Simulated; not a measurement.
# Dielectric response of Li2Se (110) films, part 2 of 2

Wanted: ε of antifluorite Li2Se (110) by finite fields on slabs, and the band edges against the vacuum where run.

Plane-wave DFT, PBEsol, built-in PAW.

So far, gap on the k-mesh (eV): step 2 (relaxing the slab, 12 atoms, units 4) 3.16; step 9 (relaxation, 18 atoms, units 6) 3.12; step 10 (single point, 18 atoms, units 6, field 0.05 V/Å) 3.09; step 11 (single point, 18 atoms, units 6, field -0.05 V/Å) 3.09; step 13 (relaxation, 27 atoms, units 9) 2.97.

## Step 14: Atoms held, 27 atoms, units 9, field 0.05 V/Å

Input file input.yaml:

```yaml
crystal:
  lattice:
    - [4.24264069, 0.0, 0.0]
    - [0.0, 6.0, 0.0]
    - [0.0, 0.0, 34.9705627485]
  atoms:
    - { symbol: Se, position: [0.5, 0.5, 0.2614361376] }
    - { symbol: Li, position: [0.0, 0.7219850753, 0.2647021437] }
    - { symbol: Li, position: [0.0, 0.2780149247, 0.2647021437] }
    - { symbol: Se, position: [0.0, 0.0, 0.3193687374] }
    - { symbol: Li, position: [0.5, 0.2524614662, 0.3203702462] }
    - { symbol: Li, position: [0.5, 0.7475385338, 0.3203702462] }
    - { symbol: Se, position: [0.5, 0.5, 0.3807380486] }
    - { symbol: Li, position: [0.0, 0.7485716433, 0.3801638321] }
[... 15 atom lines left out ...]
    - { symbol: Li, position: [0.5, 0.7475385323, 0.679629754] }
    - { symbol: Se, position: [0.5, 0.5, 0.7385638627] }
    - { symbol: Li, position: [0.0, 0.7219850749, 0.7352978564] }
    - { symbol: Li, position: [0.0, 0.2780149251, 0.7352978564] }
kpoints:
  mp_grid: { grid: [6, 6, 1] }
hamiltonian:
  xc: pbesol
scf:
  occupations: { method: fixed }
  convergence: { dr2_threshold: 1.0e-10 }
efield:
  axis: 3
  dipole_correction: true
  ramp_position: 0.97
  ramp_width: 0.06
  amplitude: 0.05
output:
  write_potential: true
  write_density: true
  volumetric_format: npy
```

Started as:

```
$ dft run input.yaml --threads 4 --pin off --max-ram 12288MiB --backend cpu --events-out ev --progress --plain --runs-dir out
```

The job ended after 99 s (4 threads of Arm Neoverse V1, shared host; peak memory 3.3 GiB).

The dipole is 0.108 e·Å, and the gap on the mesh 2.921 eV.

## Step 15: Single point, 27 atoms, units 9, field -0.05 V/Å

input.yaml, as its differences from that of step 14:

```diff
@@ -45,3 +45,3 @@
   ramp_width: 0.06
-  amplitude: 0.05
+  amplitude: -0.05
 output:
```

It took 95 s on 4 threads; peak memory 3.3 GiB; 6.3 min of CPU time.

The dipole is -0.108 e·Å, and the gap on the mesh 2.921 eV.

## Step 16: Response with the atoms held, 27 atoms, units 9

This step: plane-wave DFT, PBEsol, built-in PAW; response to a field along the normal, atoms held.

Local field over the applied field, running mean. From the potentials at -0.05 and 0.05 V/Å; running mean over 2.121 Å, taken twice. Table of local field over applied field by z:

```csv
z (Å),local field over applied field
4.5,0.997
5.0,0.992
5.5,0.979
6.0,0.950
6.5,0.895
7.0,0.805
7.5,0.683
8.0,0.541
8.5,0.402
9.0,0.290
9.5,0.219
10.0,0.190
10.5,0.192
11.0,0.209
11.5,0.225
12.0,0.234
12.5,0.235
13.0,0.231
13.5,0.226
14.0,0.223
14.5,0.222
15.0,0.224
15.5,0.226
16.0,0.227
16.5,0.228
17.0,0.228
17.5,0.228
18.0,0.228
18.5,0.228
19.0,0.227
19.5,0.226
20.0,0.224
20.5,0.222
21.0,0.223
21.5,0.226
22.0,0.231
22.5,0.235
23.0,0.234
23.5,0.224
24.0,0.208
24.5,0.192
25.0,0.190
25.5,0.222
26.0,0.295
26.5,0.409
27.0,0.550
27.5,0.691
28.0,0.811
28.5,0.899
29.0,0.953
29.5,0.980
30.0,0.992
30.5,0.997
```

The induced dipole is that of a conductor 15.29 Å thick.

## Step 17: Field on, atoms free, 27 atoms, units 9, field 0.05 V/Å

This step: plane-wave DFT, PBEsol, built-in PAW.

The same pair of relaxations in the field for this thickness.

input.yaml, as its differences from that of step 15:

```diff
@@ -45,3 +45,6 @@
   ramp_width: 0.06
-  amplitude: -0.05
+  amplitude: 0.05
+relax:
+  f_tol: 0.0006
+  max_steps: 70
 output:
```

It took 3.3 min on 4 threads; peak memory 2.8 GiB.

No atom moved by 0.005 Å in the relaxation.

The relaxation took 4 steps and lowered the energy by 3.8e-4 eV; the largest force on the free atoms ends at 2.8e-4 eV/Å.

The dipole is 0.123 e·Å, and the gap on the mesh 2.949 eV.

## Step 18: Field on, atoms free, 27 atoms, units 9, field -0.05 V/Å

input.yaml, as its differences from that of step 17:

```diff
@@ -45,3 +45,3 @@
   ramp_width: 0.06
-  amplitude: 0.05
+  amplitude: -0.05
 relax:
```

Run time: 3.3 min. Hardware: 4 threads; peak memory 2.8 GiB; 13 min of CPU time.

Hardly anything moved in the relaxation; the energy changed by under 0.2 meV an atom.

The relaxation took 4 steps and lowered the energy by 3.8e-4 eV; the largest force on the free atoms ends at 2.8e-4 eV/Å.

The dipole is -0.123 e·Å, and the gap on the mesh 2.949 eV.

## Step 19: Response with the atoms relaxed, 27 atoms, units 9

This step: plane-wave DFT, PBEsol, built-in PAW; response to a field along the normal, atoms relaxed.

This step gave:

| Quantity | Value |
| --- | --- |
| equivalent conductor thickness p/(ε₀AE) | 17.45 Å |
| inner field over outer field | 0.1274 |
| local ε in the middle | 7.847 |

Local field over the applied field, running mean. From the potentials at -0.05 and 0.05 V/Å; running mean over 2.121 Å, taken twice. Local field over applied field against z:

z (Å), local field over applied field and a bar:
```
        5      0.991 ##############################
        6      0.935 ############################
        7      0.761 ######################
        8      0.444 ############
        9      0.152 ###
       10      0.074 
       11      0.127 ##
       12      0.146 ##
       13      0.126 ##
       14      0.124 ##
       15      0.129 ##
       16      0.130 ##
       17      0.128 ##
       18      0.128 ##
       19      0.130 ##
       20      0.128 ##
       21      0.124 ##
       22      0.128 ##
       23      0.146 ##
       24      0.123 ##
       25      0.075 
       26      0.161 ###
       27      0.453 ############
       28      0.768 #######################
       29      0.939 ############################
       30      0.992 ##############################
```

The induced dipole is that of a conductor 17.45 Å thick.

## Step 20: Electronic ε from the series

This step: plane-wave DFT, PBEsol, built-in PAW; permittivity from the thickness series, atoms held.

Each added layer adds t(1 − 1/ε) to the dipole term, so the slope against thickness gives ε without a choice of where the film ends.

Numbers from this step:

```yaml
slope: 0.7713
intercept_of_the_fit: 2.422 Å
eps_of_the_interior: 4.373
```

The equivalent conductor thickness by distance between the outer atoms:

```csv
distance between the outer atoms (Å),equivalent conductor thickness (Å)
6.19,7.2
10.40,10.4
16.68,15.3
```

By hand, from the thinnest and the thickest film: slope = (15.293 − 7.200) / (16.685 − 6.193) = 0.771, so ε = 1/(1 − 0.771) = 4.37.

## Step 21: Static ε from the series

This step: plane-wave DFT, PBEsol, built-in PAW; permittivity from the thickness series, atoms relaxed.

The same fit for the relaxed films. The nearer its slope lies to 1, the more ε hangs on small errors.

This step gave:

| Quantity | Value |
| --- | --- |
| slope | 0.8742 |
| intercept of the fit | 2.860 Å |
| ε of the interior | 7.948 |

Table of equivalent conductor thickness by distance between the outer atoms:

```csv
distance between the outer atoms (Å),equivalent conductor thickness (Å)
6.19,8.27
16.69,17.4
```

By hand, from the thinnest and the thickest film: slope = (17.447 − 8.274) / (16.687 − 6.193) = 0.874, so ε = 1/(1 − 0.874) = 7.94. One nm of such a film has the capacitance of 3.9/7.94 = 0.49 nm of SiO₂ (its equivalent oxide thickness).

## Step 22: A changed input: crystal.symmetry = {"detect": false}

This step: plane-wave DFT, PBEsol, built-in PAW.

System of this step: Li2Se (110), 4 units. The cell holds 12 atoms: 4 Se and 8 Li. Cell: a = 4.243 Å, b = 6.000 Å, c = 24.364 Å, α = 90.0°, β = 90.0°, γ = 90.0°. It derives from Li2Se (antifluorite Li2Se). Vacuum lies along c.

A run with a changed input: it repeats the earlier run at 0.05 V/Å, 4 units with crystal.symmetry to detect: false.

Input file input.yaml:

```yaml
crystal:
  lattice:
    - [4.24264069, 0.0, 0.0]
    - [0.0, 6.0, 0.0]
    - [0.0, 0.0, 24.3639610307]
  atoms:
    - { symbol: Se, position: [0.5, 0.5, 0.3729044507] }
    - { symbol: Li, position: [0.0, 0.7220523134, 0.3769613437] }
    - { symbol: Li, position: [0.0, 0.2779476866, 0.3769613437] }
    - { symbol: Se, position: [0.0, 0.0, 0.4548410481] }
    - { symbol: Li, position: [0.5, 0.2517169842, 0.457243368] }
    - { symbol: Li, position: [0.5, 0.7482830158, 0.457243368] }
    - { symbol: Se, position: [0.5, 0.5, 0.5451589513] }
    - { symbol: Li, position: [0.0, 0.7517169832, 0.5427566332] }
    - { symbol: Li, position: [0.0, 0.2482830168, 0.5427566332] }
    - { symbol: Se, position: [0.0, 0.0, 0.6270955509] }
    - { symbol: Li, position: [0.5, 0.2220523101, 0.6230386545] }
    - { symbol: Li, position: [0.5, 0.7779476899, 0.6230386545] }
  symmetry: { detect: false }
kpoints:
  mp_grid: { grid: [6, 6, 1] }
hamiltonian:
  xc: pbesol
scf:
  occupations: { method: fixed }
  convergence: { dr2_threshold: 1.0e-10 }
efield:
  axis: 3
  dipole_correction: true
  ramp_position: 0.97
  ramp_width: 0.06
  amplitude: 0.05
output:
  write_potential: true
  write_density: true
  volumetric_format: npy
```

It took 27 s on 4 threads; peak memory 1.5 GiB.

This step gave:

* gap on the k-mesh: 3.158 eV
* dipole along the normal: 0.05065 e·Å

```csv
quantity,this run,earlier run,difference
dipole along the normal (e·Å),0.05065,0.05065,-4.2e-9
gap on the k-mesh (eV),3.158,3.158,6.4e-9
```

Nothing in the table moves by 0.01 in its unit (for the dipole 0.5 % and 5e-5 e·Å).

## Step 23: Varying the input

Another changed input: it repeats the earlier run at 0.05 V/Å, 4 units with scf.occupations.method from fixed to gaussian, scf.occupations.width to 0.01 and scf.eigensolver.kind to davidson.

input.yaml, as its differences from that of step 22:

```diff
@@ -18,3 +18,2 @@
     - { symbol: Li, position: [0.5, 0.7779476899, 0.6230386545] }
-  symmetry: { detect: false }
 kpoints:
@@ -24,4 +23,5 @@
 scf:
-  occupations: { method: fixed }
+  occupations: { method: gaussian, width: 0.01 }
   convergence: { dr2_threshold: 1.0e-10 }
+  eigensolver: { kind: davidson }
 efield:
```

It took 27 s on 4 threads; peak memory 1.3 GiB.

```csv
quantity,this run,earlier run,difference
dipole along the normal (e·Å),0.05065,0.05065,-6.7e-7
gap on the k-mesh (eV),3.158,3.158,-7.7e-8
```

Nothing in the table moves by 0.01 in its unit (for the dipole 0.5 % and 5e-5 e·Å).

## Step 24: Summary of results

```
electronic ε from the thickness series : 4.37
static ε from the thickness series     : 7.95
local electronic ε, middle of 9 units  : 4.39
```

The films give an electronic ε of 4.37 and a static ε of 7.95. The slope of the series and the field inside the thickest film give 4.37 and 4.39, in agreement. Ions raise ε from 4.37 to 7.95. The static value rests on two thicknesses alone. The in-plane lattice constants are held at typed bulk values. Semilocal functionals tend to overestimate the electronic ε a little.

[Logs are printed without paths, hosts, clocks, repeated set-up lines and the standing remarks that a program may print on its own settings, such as how far it seeks lower states.]

[Hosts, paths, dates, database ids (printed as entryN), source tags and the programs' standing remarks are cut or masked in the printed files.]

[Maps of the electrostatic potential energy from the program leave out the sawtooth potential of an applied field or a dipole correction, so their vacuum need not be flat; planar profiles and work functions include it.]
